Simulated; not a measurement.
# (14,0) carbon nanotube bundle (112 atoms) under strain

How stiff is (14,0) carbon nanotube bundle (112 atoms), and how do its levels respond to strain?

Main program and level: unnamed code; Kohn-Sham DFT, PBE+D4, PAW (set soft_2), plane waves.

## Step 1: The structure

The cell holds 112 atoms: 112 C. Its edges and angles: a = 14.263 Å, b = 14.263 Å, c = 8.371 Å, α = 90.0°, β = 90.0°, γ = 120.0°. It derives from C (graphene). Graphene sheet (a = 2.46 Å) rolled into a (14,0) tube of diameter 10.96 Å, 2 periods, hexagonal bundle with 3.3 Å between walls; minimised with a classical potential (one cell length free).

## Step 2: Single point at the start

A single point comes first, to see the forces before anything moves.

input.yaml reads:

```yaml
crystal:
  lattice:
    - [14.26259, 0.0, 0.0]
    - [-7.1313, 12.35177, 0.0]
    - [0.0, 0.0, 8.37084]
  atoms:
    - { symbol: C, position: [0.38032, 0.0, 0.17549] }
    - { symbol: C, position: [0.42017, 0.09803, 0.09254] }
    - { symbol: C, position: [0.43906, 0.19131, 0.17547] }
    - { symbol: C, position: [0.43559, 0.27496, 0.09255] }
    - { symbol: C, position: [0.42017, 0.09803, 0.42548] }
    - { symbol: C, position: [0.43906, 0.19131, 0.34255] }
    - { symbol: C, position: [0.40992, 0.3446, 0.17548] }
    - { symbol: C, position: [0.36387, 0.39709, 0.09253] }
    - { symbol: C, position: [0.43559, 0.27496, 0.42547] }
    - { symbol: C, position: [0.40992, 0.3446, 0.34254] }
    - { symbol: C, position: [0.29994, 0.43015, 0.17547] }
    - { symbol: C, position: [0.22072, 0.44143, 0.09255] }
    - { symbol: C, position: [0.36387, 0.39709, 0.42549] }
    - { symbol: C, position: [0.29994, 0.43015, 0.34255] }
    - { symbol: C, position: [0.1302, 0.43015, 0.17547] }
    - { symbol: C, position: [0.03321, 0.39709, 0.09253] }
    - { symbol: C, position: [0.22072, 0.44143, 0.42547] }
    - { symbol: C, position: [0.1302, 0.43015, 0.34255] }
    - { symbol: C, position: [0.93468, 0.3446, 0.17548] }
    - { symbol: C, position: [0.83937, 0.27496, 0.09255] }
    - { symbol: C, position: [0.03321, 0.39709, 0.42549] }
    - { symbol: C, position: [0.93468, 0.3446, 0.34254] }
    - { symbol: C, position: [0.75225, 0.19131, 0.17547] }
    - { symbol: C, position: [0.67786, 0.09803, 0.09254] }
    - { symbol: C, position: [0.83937, 0.27496, 0.42547] }
    - { symbol: C, position: [0.75225, 0.19131, 0.34255] }
    - { symbol: C, position: [0.61968, 0.0, 0.17549] }
    - { symbol: C, position: [0.57983, 0.90197, 0.09254] }
    - { symbol: C, position: [0.67786, 0.09803, 0.42548] }
    - { symbol: C, position: [0.61968, 0.0, 0.34253] }
    - { symbol: C, position: [0.56094, 0.80869, 0.17547] }
    - { symbol: C, position: [0.56441, 0.72504, 0.09255] }
    - { symbol: C, position: [0.57983, 0.90197, 0.42548] }
    - { symbol: C, position: [0.56094, 0.80869, 0.34255] }
    - { symbol: C, position: [0.59008, 0.6554, 0.17548] }
    - { symbol: C, position: [0.63613, 0.60291, 0.09253] }
    - { symbol: C, position: [0.56441, 0.72504, 0.42547] }
    - { symbol: C, position: [0.59008, 0.6554, 0.34254] }
    - { symbol: C, position: [0.70006, 0.56985, 0.17547] }
    - { symbol: C, position: [0.77928, 0.55857, 0.09255] }
    - { symbol: C, position: [0.63613, 0.60291, 0.42549] }
    - { symbol: C, position: [0.70006, 0.56985, 0.34255] }
    - { symbol: C, position: [0.8698, 0.56985, 0.17547] }
    - { symbol: C, position: [0.96679, 0.60291, 0.09253] }
    - { symbol: C, position: [0.77928, 0.55857, 0.42547] }
    - { symbol: C, position: [0.8698, 0.56985, 0.34255] }
    - { symbol: C, position: [0.06532, 0.6554, 0.17548] }
    - { symbol: C, position: [0.16063, 0.72504, 0.09255] }
    - { symbol: C, position: [0.96679, 0.60291, 0.42549] }
    - { symbol: C, position: [0.06532, 0.6554, 0.34254] }
    - { symbol: C, position: [0.24775, 0.80869, 0.17547] }
    - { symbol: C, position: [0.32214, 0.90197, 0.09254] }
    - { symbol: C, position: [0.16063, 0.72504, 0.42547] }
    - { symbol: C, position: [0.24775, 0.80869, 0.34255] }
    - { symbol: C, position: [0.32214, 0.90197, 0.42548] }
    - { symbol: C, position: [0.38032, 0.0, 0.34253] }
    - { symbol: C, position: [0.38032, 0.0, 0.67549] }
    - { symbol: C, position: [0.42017, 0.09803, 0.59254] }
    - { symbol: C, position: [0.43906, 0.19131, 0.67547] }
    - { symbol: C, position: [0.43559, 0.27496, 0.59255] }
    - { symbol: C, position: [0.42017, 0.09803, 0.92548] }
    - { symbol: C, position: [0.43906, 0.19131, 0.84255] }
    - { symbol: C, position: [0.40992, 0.3446, 0.67548] }
    - { symbol: C, position: [0.36387, 0.39709, 0.59253] }
    - { symbol: C, position: [0.43559, 0.27496, 0.92547] }
    - { symbol: C, position: [0.40992, 0.3446, 0.84254] }
    - { symbol: C, position: [0.29994, 0.43015, 0.67547] }
    - { symbol: C, position: [0.22072, 0.44143, 0.59255] }
    - { symbol: C, position: [0.36387, 0.39709, 0.92549] }
    - { symbol: C, position: [0.29994, 0.43015, 0.84255] }
    - { symbol: C, position: [0.1302, 0.43015, 0.67547] }
    - { symbol: C, position: [0.03321, 0.39709, 0.59253] }
    - { symbol: C, position: [0.22072, 0.44143, 0.92547] }
    - { symbol: C, position: [0.1302, 0.43015, 0.84255] }
    - { symbol: C, position: [0.93468, 0.3446, 0.67548] }
    - { symbol: C, position: [0.83937, 0.27496, 0.59255] }
    - { symbol: C, position: [0.03321, 0.39709, 0.92549] }
    - { symbol: C, position: [0.93468, 0.3446, 0.84254] }
    [... 28 atom lines left out ...]
    - { symbol: C, position: [0.24775, 0.80869, 0.67547] }
    - { symbol: C, position: [0.32214, 0.90197, 0.59254] }
    - { symbol: C, position: [0.16063, 0.72504, 0.92547] }
    - { symbol: C, position: [0.24775, 0.80869, 0.84255] }
    - { symbol: C, position: [0.32214, 0.90197, 0.92548] }
    - { symbol: C, position: [0.38032, 0.0, 0.84253] }
kpoints:
  mp_grid: { grid: [1, 1, 2] }
hamiltonian:
  xc: pbe
  dispersion: d4
scf:
  occupations: { method: gaussian, width: 0.025 }
output:
  forces: true
```

Launch:

```console
> dft run input.yaml --threads 8 --pin off --max-ram 15872MiB --backend cpu --events-out ev --progress --plain --runs-dir out
```

Numbers of over 12 decimals in the logs are rounded to 6 here.

Output:

```text
Warning: the atoms were moved onto the symmetric positions of the space group found under crystal.symmetry.tolerance 1.0e-5 (fractional; no operation is sought that the atoms, as they stand in a round, miss by more than twice it, and no atom is moved by as much as it), and the run uses the moved positions. [...]
[...]
Pseudopotentials: kind: paw
Pseudopotential: C, paw, valence charge 4, recommended cutoff 420 eV (normal), C.paw
[... 5 lines on functional and potentials left out ...]
Crystal: 112 atoms, lattice volume = 1474.676 Å³
Basis set: ecut = 420 eV, 28809 PW (Γ), exchange–correlation on 192×192×120 points (8 copies of the dense FFT grid, shifted against one another)
Bands: 336, of which v1, the nominal top of the filled ones, is band 224 counted from 1 (223 counted from 0)
Symmetry: 16 space group operations
Space group: Cmmm (ITA 65), of the structure as read, at distance tolerance 1.1e-4 Å
k-points: 2
[... 3 lines on functional and potentials left out ...]
Initial density: superposition of atomic densities (neutral atoms: chi_scale 0, normalization atom), corrected by the library's trained network
Initial wavefunctions: pseudopotential atomic-orbital guess
[...]
SCF iter   1: F=—  HF=-28110.324778 eV  |F-HF|=—  |Δ(HF+E_count)|=         —  Δρ=4.17e-3  dr2=5.04e-1  ethr=1.77e-3  ⟨swp⟩=8.0  Hψ=3403  notcnv=0  defer=162
preconditioner: auto → Resta (q_TF=auto, 2.237 Å⁻¹)  ε∞=2.8  [insulator: Δε(μ)=0.557 eV  Ē_g=15.452 eV  σ=0.025 eV  W_gap=1.00  n_scr=268 (ndim 8)  ℏωp=20.5 eV  f_vac=0.342  D(μ)=0.00/eV (n_scr^D=0)  ε∞_Penn≈2.8  vacuum switching on, ρ_ref=1.7e-2 e/Å³]
SCF iter   2: F=—  HF=-28110.263736 eV  |F-HF|=—  |Δ(HF+E_count)|=   6.10e-2  Δρ=1.77e-3  dr2=4.84e-2  ethr=1.12e-4  ⟨swp⟩=2.0  Hψ=986  notcnv=0  defer=212
SCF iter   3: F=—  HF=-28110.274469 eV  |F-HF|=—  |Δ(HF+E_count)|=   1.07e-2  Δρ=6.24e-4  dr2=8.87e-3  ethr=1.08e-5  ⟨swp⟩=2.0  Hψ=811  notcnv=0  defer=60
automatic band count: iteration 3 solves 260 bands in place of 336: the levels show a gap, and the empty bands left out lie too high to hold charge; the band table lists the bands solved (type scf.n_extra_bands for more)
SCF iter   4: F=—  HF=-28110.279133 eV  |F-HF|=—  |Δ(HF+E_count)|=   4.66e-3  Δρ=2.96e-4  dr2=4.45e-3  ethr=1.98e-6  ⟨swp⟩=2.0  Hψ=801  notcnv=0  defer=60
SCF iter   5: F=—  HF=-28110.280579 eV  |F-HF|=—  |Δ(HF+E_count)|=   1.45e-3  Δρ=1.30e-4  dr2=8.66e-4  ethr=9.92e-7  ⟨swp⟩=2.0  Hψ=710  notcnv=0  defer=60
SCF iter   6: F=—  HF=-28110.280609 eV  |F-HF|=—  |Δ(HF+E_count)|=   2.94e-5  Δρ=4.62e-5  dr2=4.25e-5  ethr=1.93e-7  ⟨swp⟩=2.0  Hψ=693  notcnv=0  defer=60
SCF iter   7: F=—  HF=-28110.281473 eV  |F-HF|=—  |Δ(HF+E_count)|=   8.64e-4  Δρ=1.09e-5  dr2=3.71e-6  ethr=9.49e-9  ⟨swp⟩=2.0  Hψ=930  notcnv=0  defer=60
SCF iter   8: F=—  HF=-28110.281475 eV  |F-HF|=—  |Δ(HF+E_count)|=   1.44e-6  Δρ=3.49e-6  dr2=1.69e-7  ethr=8.28e-10  ⟨swp⟩=2.0  Hψ=756  notcnv=0  defer=60
SCF iter   9: F=-28110.281475 eV  HF=-28110.281475 eV  |F-HF|=2.22e-9  |Δ(HF+E_count)|=   2.92e-7  Δρ=8.12e-7  dr2=1.28e-8  ethr=2.23e-11  ⟨swp⟩=4.0  Hψ=1872  notcnv=0
SCF 1 converged in 9 iterations: F = -28110.281475 eV  dr2 = 1.28e-8
[...]
SCF converged after 9 iterations
Free energy (F): -28110.281475 eV
Harris-Foulkes:  -28110.281475 eV  (|F-HF|=2.22e-9)
Internal energy: -28110.281475 eV  (E = F + TS)
E sigma→0 (E₀):  -28110.281475 eV
Fermi energy:    3.570944 eV
--- Per-component energies (eV) ---
[...]
Σ components = -28110.281475   (vs F -28110.281475, Δ=0.00e0)
--- Forces (eV/Å), atoms counted from 1 ---
  atom   1  C      0.19211618     0.00000004     0.13659067
  atom   2  C      0.17440540     0.05778449    -0.08686079
  atom   3  C      0.18840820     0.06668883     0.11716531
  atom   4  C      0.16311469     0.13471299    -0.17562239
[...]
atom 112  C      0.19211618     0.00000004    -0.13659067
  max |Σ_I F_I| component: 3.28e-15 eV/Å
```

Elapsed: 10 s, on 8 threads of Arm Neoverse V2, shared host; peak memory 4.8 GiB; 77 s of CPU time.

The program notes that positions were snapped to a detected symmetry.

The r.m.s. force at the start is 0.14 eV/Å.

## Step 3: Cell and atoms relaxed

Cell and atoms are freed together, to release stress as well as forces.

input.yaml reads:

```yaml
crystal:
  lattice:
    - [14.26259, 0.0, 0.0]
    - [-7.1313, 12.35177, 0.0]
    - [0.0, 0.0, 8.37084]
  atoms:
    [... the 112 atom lines of step 2 ...]
kpoints:
  mp_grid: { grid: [1, 1, 2] }
hamiltonian:
  xc: pbe
  dispersion: d4
scf:
  occupations: { method: gaussian, width: 0.025 }
output:
  forces: true
relax:
  f_tol: 0.05
  max_steps: 150
  cell: {}
```

Output:

```text
[...]
Crystal: 112 atoms, lattice volume = 1474.676 Å³
Basis set: ecut = 420 eV, 28809 PW (Γ), exchange–correlation on 192×192×120 points (8 copies of the dense FFT grid, shifted against one another)
Bands: 336, of which v1, the nominal top of the filled ones, is band 224 counted from 1 (223 counted from 0)
Symmetry: 16 space group operations
[...]
k-points: 2
[...]
SCF iter   1: F=—  HF=-28110.324770 eV  |F-HF|=—  |Δ(HF+E_count)|=         —  Δρ=4.17e-3  dr2=5.04e-1  ethr=1.77e-3  ⟨swp⟩=8.0  Hψ=3403  notcnv=0  defer=162
[...]
SCF iter   8: F=—  HF=-28110.281475 eV  |F-HF|=—  |Δ(HF+E_count)|=   1.77e-6  Δρ=3.27e-6  dr2=1.80e-7  ethr=7.50e-10  ⟨swp⟩=2.0  Hψ=756  notcnv=0  defer=212
SCF iter   9: F=-28110.281475 eV  HF=-28110.281475 eV  |F-HF|=6.91e-11  |Δ(HF+E_count)|=   2.56e-7  Δρ=7.53e-7  dr2=1.18e-8  ethr=2.23e-11  ⟨swp⟩=4.0  Hψ=1970  notcnv=0
SCF 1 converged in 9 iterations: F = -28110.281475 eV  dr2 = 1.18e-8
[...]
relax step   1: F+E_penalty+E_count = -28110.28147505 eV  Δ(F+E_penalty+E_count) = +0.000e0 eV  max|allowed force component| = 2.001e-1 eV/Å  Δτ_max = 0.0000 Å  P = +8.737 GPa  Ω = 1474.676 Å³  (9 SCF iters, dr2 threshold 1.00e-7 eV, accepted)
[... from here on, the SCF cycles and remarks between the steps are left out ...]
relax step   2: F+E_penalty+E_count = -28112.06682094 eV  Δ(F+E_penalty+E_count) = -1.785e0 eV  max|allowed force component| = 1.442e-1 eV/Å  Δτ_max = 0.1950 Å  P = +3.198 GPa  Ω = 1425.404 Å³  energy of the carried Pulay correction = +1.111e-1 eV  (8 SCF iters, dr2 threshold 1.12e-5 eV, accepted)
relax step   3: F+E_penalty+E_count = -28112.33160447 eV  Δ(F+E_penalty+E_count) = -2.648e-1 eV  max|allowed force component| = 8.589e-2 eV/Å  Δτ_max = 0.1109 Å  P = +0.347 GPa  Ω = 1488.330 Å³  energy of the carried Pulay correction = -3.013e-2 eV  (8 SCF iters, dr2 threshold 1.12e-5 eV, accepted)
relax step   4: F+E_penalty+E_count = -28112.36024712 eV  Δ(F+E_penalty+E_count) = -2.864e-2 eV  max|allowed force component| = 6.096e-2 eV/Å  Δτ_max = 0.0234 Å  P = +0.042 GPa  Ω = 1483.828 Å³  energy of the carried Pulay correction = -2.023e-2 eV  (7 SCF iters, dr2 threshold 8.55e-7 eV, accepted)
relax step   5: F+E_penalty+E_count = -28112.37494622 eV  Δ(F+E_penalty+E_count) = -1.470e-2 eV  max|allowed force component| = 2.912e-2 eV/Å  Δτ_max = 0.0234 Å  P = -0.043 GPa  Ω = 1480.102 Å³  energy of the carried Pulay correction = -1.201e-2 eV  (7 SCF iters, dr2 threshold 3.70e-7 eV, accepted)
relax step   6: F+E_penalty+E_count = -28112.37303755 eV  Δ(F+E_penalty+E_count) = +1.909e-3 eV  max|allowed force component| = 7.752e-2 eV/Å  Δτ_max = 0.0103 Å  P = -0.011 GPa  Ω = 1480.607 Å³  energy of the carried Pulay correction = -1.312e-2 eV  (8 SCF iters, dr2 threshold 9.73e-8 eV, rejected (line search))
relax step   7: F+E_penalty+E_count = -28112.37673529 eV  Δ(F+E_penalty+E_count) = -1.789e-3 eV  max|allowed force component| = 1.324e-2 eV/Å  Δτ_max = 0.0045 Å  P = -0.029 GPa  Ω = 1480.223 Å³  energy of the carried Pulay correction = -1.228e-2 eV  (9 SCF iters, accepted)
relax step   8: F+E_penalty+E_count = -28112.37721998 eV  Δ(F+E_penalty+E_count) = -4.847e-4 eV  max|allowed force component| = 3.190e-3 eV/Å  Δτ_max = 0.0055 Å  P = -0.006 GPa  Ω = 1480.261 Å³  energy of the carried Pulay correction = -1.236e-2 eV  (7 SCF iters, dr2 threshold 2.23e-8 eV, accepted)
relax step   9: F+E_penalty+E_count = -28112.40355926 eV  Δ(F+E_penalty+E_count) = -2.634e-2 eV  max|allowed force component| = 4.924e-3 eV/Å  Δτ_max = 0.0000 Å  P = +0.028 GPa  Ω = 1480.261 Å³  stress off target by 8.47e-2 GPa  SCF on the basis re-selected at this cell (its energy is not comparable with the rows above)  (7 SCF iters)
relax step  10: F+E_penalty+E_count = -28112.40736657 eV  Δ(F+E_penalty+E_count) = -3.807e-3 eV  max|allowed force component| = 7.091e-3 eV/Å  Δτ_max = 0.0134 Å  P = -0.008 GPa  Ω = 1480.192 Å³  energy of the carried Pulay correction = +1.544e-5 eV  (8 SCF iters, dr2 threshold 1.80e-8 eV, accepted)
relax step  11: F+E_penalty+E_count = -28112.41011861 eV  Δ(F+E_penalty+E_count) = -2.752e-3 eV  max|allowed force component| = 7.316e-3 eV/Å  Δτ_max = 0.0000 Å  P = -0.006 GPa  Ω = 1480.192 Å³  stress off target by 3.68e-2 GPa  SCF on the basis re-selected at this cell (its energy is not comparable with the rows above)  (6 SCF iters)
[...]
SCF converged after 6 iterations
Free energy (F): -28112.410119 eV
[...]
Internal energy: -28112.410119 eV  (E = F + TS)
E sigma→0 (E₀):  -28112.410119 eV
Fermi energy:    3.487908 eV
[...]
Σ components = -28112.410119   (vs F -28112.410119, Δ=0.00e0)
--- Forces (eV/Å), atoms counted from 1 ---
  atom   1  C     -0.00139619    -0.00000000     0.00603407
  atom   2  C     -0.00167591     0.00135372     0.00172609
  atom   3  C      0.00061352    -0.00064460     0.00227003
  atom   4  C     -0.00187063     0.00322362     0.00667714
[...]
atom 112  C     -0.00139619    -0.00000000    -0.00603407
  max |Σ_I F_I| component: 6.94e-18 eV/Å
--- Stress (GPa, compression-positive) ---
        0.023499       0.000000      -0.000000
        0.000000      -0.036840       0.000000
       -0.000000       0.000000      -0.004337
  P = ⅓ Tr σ = -0.0059 GPa (-0.059 kbar)
--- Relaxed structure (9 steps of the walk, 8 accepted, 2 SCFs on fresh bases) ---
  F+E_penalty+E_count = -28112.41011861 eV   max|allowed force component| = 7.316e-3 eV/Å   (the final SCF, on the basis selected at the relaxed cell)
  cell:  # Å, volume = 1480.1918 Å³
    - [14.481794, 2.9311171296854982e-6, 0.0]
    - [-7.240899, 11.988001, 0.0]
    - [0.0, 0.0, 8.526069]
  atoms:
    - { symbol: C, position: [0.386210, -3.164157748917443e-18, 0.175755] }
    - { symbol: C, position: [0.427876, 0.102261, 0.092352] }
    - { symbol: C, position: [0.447562, 0.199087, 0.175706] }
    - { symbol: C, position: [0.443180, 0.284789, 0.092202] }
[...]
- { symbol: C, position: [0.386210, -3.164157748917443e-18, 0.842265] }
```

Elapsed: 2.2 min, on 8 threads; peak memory 4.9 GiB.

The relaxation converged after 9 steps, with a largest force component of 0.0073 eV/Å.

## Step 4: Single point at the relaxed geometry

One more single point at the end of the walk gives the fuller output and checks the residual forces.

input.yaml reads:

```yaml
crystal:
  lattice:
    - [14.48179, 0.0, 0.0]
    - [-7.2409, 11.988, 0.0]
    - [0.0, 0.0, 8.52607]
  atoms:
    - { symbol: C, position: [0.38621, 1.0, 0.17575] }
    - { symbol: C, position: [0.42788, 0.10226, 0.09235] }
    - { symbol: C, position: [0.44756, 0.19909, 0.17571] }
    - { symbol: C, position: [0.44318, 0.28479, 0.0922] }
    - { symbol: C, position: [0.42788, 0.10226, 0.42567] }
    - { symbol: C, position: [0.44756, 0.19909, 0.34231] }
    [... 100 atom lines left out ...]
    - { symbol: C, position: [0.24847, 0.80091, 0.67571] }
    - { symbol: C, position: [0.32561, 0.89774, 0.59235] }
    - { symbol: C, position: [0.15839, 0.71521, 0.92582] }
    - { symbol: C, position: [0.24847, 0.80091, 0.84231] }
    - { symbol: C, position: [0.32561, 0.89774, 0.92567] }
    - { symbol: C, position: [0.38621, 1.0, 0.84227] }
kpoints:
  mp_grid: { grid: [1, 1, 2] }
hamiltonian:
  xc: pbe
  dispersion: d4
scf:
  occupations: { method: gaussian, width: 0.025 }
output:
  forces: true
  stress: true
  populations: true
  dos:
    method: { smearing: { sigma: 0.1 } }
    de: 0.1
    projected: { site_lists: { C: [C] } }
  eigenvalues: true
  write_density: true
  write_potential: true
  volumetric_format: npy
```

Output:

```text
[...]
Crystal: 112 atoms, lattice volume = 1480.191 Å³
Basis set: ecut = 420 eV, 28961 PW (Γ), exchange–correlation on 200×192×120 points (8 copies of the dense FFT grid, shifted against one another)
Bands: 336, of which v1, the nominal top of the filled ones, is band 224 counted from 1 (223 counted from 0)
Symmetry: 16 space group operations
[...]
k-points: 2
[...]
SCF iter   1: F=—  HF=-28112.456635 eV  |F-HF|=—  |Δ(HF+E_count)|=         —  Δρ=3.79e-3  dr2=5.20e-1  ethr=1.77e-3  ⟨swp⟩=7.0  Hψ=3016  notcnv=0  defer=158
[...]
SCF iter   9: F=-28112.410109 eV  HF=-28112.410109 eV  |F-HF|=1.24e-8  |Δ(HF+E_count)|=   2.59e-8  Δρ=5.58e-7  dr2=5.12e-9  ethr=2.23e-11  ⟨swp⟩=30.5  Hψ=7996  notcnv=0
SCF 1 converged in 9 iterations: F = -28112.410109 eV  dr2 = 5.12e-9
[...]
WARN: The output density's exchange-correlation potential varies sharply where the density is thin. Do not read a vacuum level from v_tot or v_xc, or from such a field of the output density. On a cell that repeats whose density bears no net charge and no dipole along the vacuum's axis use v_es (v_loc + v_h of the components); [...]
SCF converged after 9 iterations
Free energy (F): -28112.410109 eV
[...]
Internal energy: -28112.410109 eV  (E = F + TS)
E sigma→0 (E₀):  -28112.410109 eV
Fermi energy:    3.487849 eV
[...]
--- Forces (eV/Å), atoms counted from 1 ---
  atom   1  C     -0.00149816    -0.00000000     0.00882258
  atom   2  C     -0.00231656     0.00309648     0.00361633
  atom   3  C      0.00156908    -0.00245269    -0.00097880
  atom   4  C     -0.00187661     0.00350792     0.00840779
  atom   5  C     -0.00231656     0.00309648    -0.00361633
  atom   6  C      0.00156908    -0.00245269     0.00097880
  atom   7  C      0.00115942    -0.00212047    -0.00254062
  atom   8  C      0.00342223     0.00021133    -0.00889030
  atom   9  C     -0.00187661     0.00350792    -0.00840779
  atom  10  C      0.00115942    -0.00212047     0.00254062
  atom  11  C     -0.00625612     0.00024605    -0.00478508
  atom  12  C      0.00000000    -0.00058759     0.00130705
  atom  13  C      0.00342223     0.00021133     0.00889030
  atom  14  C     -0.00625612     0.00024605     0.00478508
[...]
atom 111  C     -0.00231656    -0.00309648    -0.00361633
  atom 112  C     -0.00149816    -0.00000000    -0.00882258
  max |Σ_I F_I| component: 1.73e-17 eV/Å
--- Stress (GPa, compression-positive) ---
        0.024660       0.000000       0.000000
        0.000000      -0.038783       0.000000
        0.000000       0.000000      -0.004031
  P = ⅓ Tr σ = -0.0061 GPa (-0.061 kbar)
--- Band table (eV) ---
[...]
--- Löwdin populations: 112 sites ---
  site symbol       q [e]
     0      C      3.9615
     1      C      3.9593
     2      C      3.9597
[...]
111      C      3.9615
  spilling = 0.009841 (of n_electrons = 448.000000)
```

Elapsed: 26 s, on 8 threads; peak memory 4.8 GiB; 3.3 min of CPU time.

The program notes that the exchange-correlation potential is rough where the density is thin.

Numbers from this run:

```yaml
free_energy: -28112.4101 eV
free_energy_per_atom: -251.0037 eV/atom
scf_cycles: 9
pressure: -0.006051 GPa
r_m_s_force_component: 0.00397 eV/Å
longest_force: 0.00953 eV/Å
fermi_energy: 3.488 eV
spacing_of_highest_filled_and_lowest_empty_level: 0.4005 eV
spilling_of_the_projection: 0.009841
```

[end of part 1 of 3]

[Logs are printed without paths, hosts, clocks, repeated set-up lines and the standing remarks that a program may print on its own settings, such as how far it seeks lower states.]

[Hosts, paths, dates, database ids (printed as entryN), source tags and the programs' standing remarks are cut or masked in the printed files.]
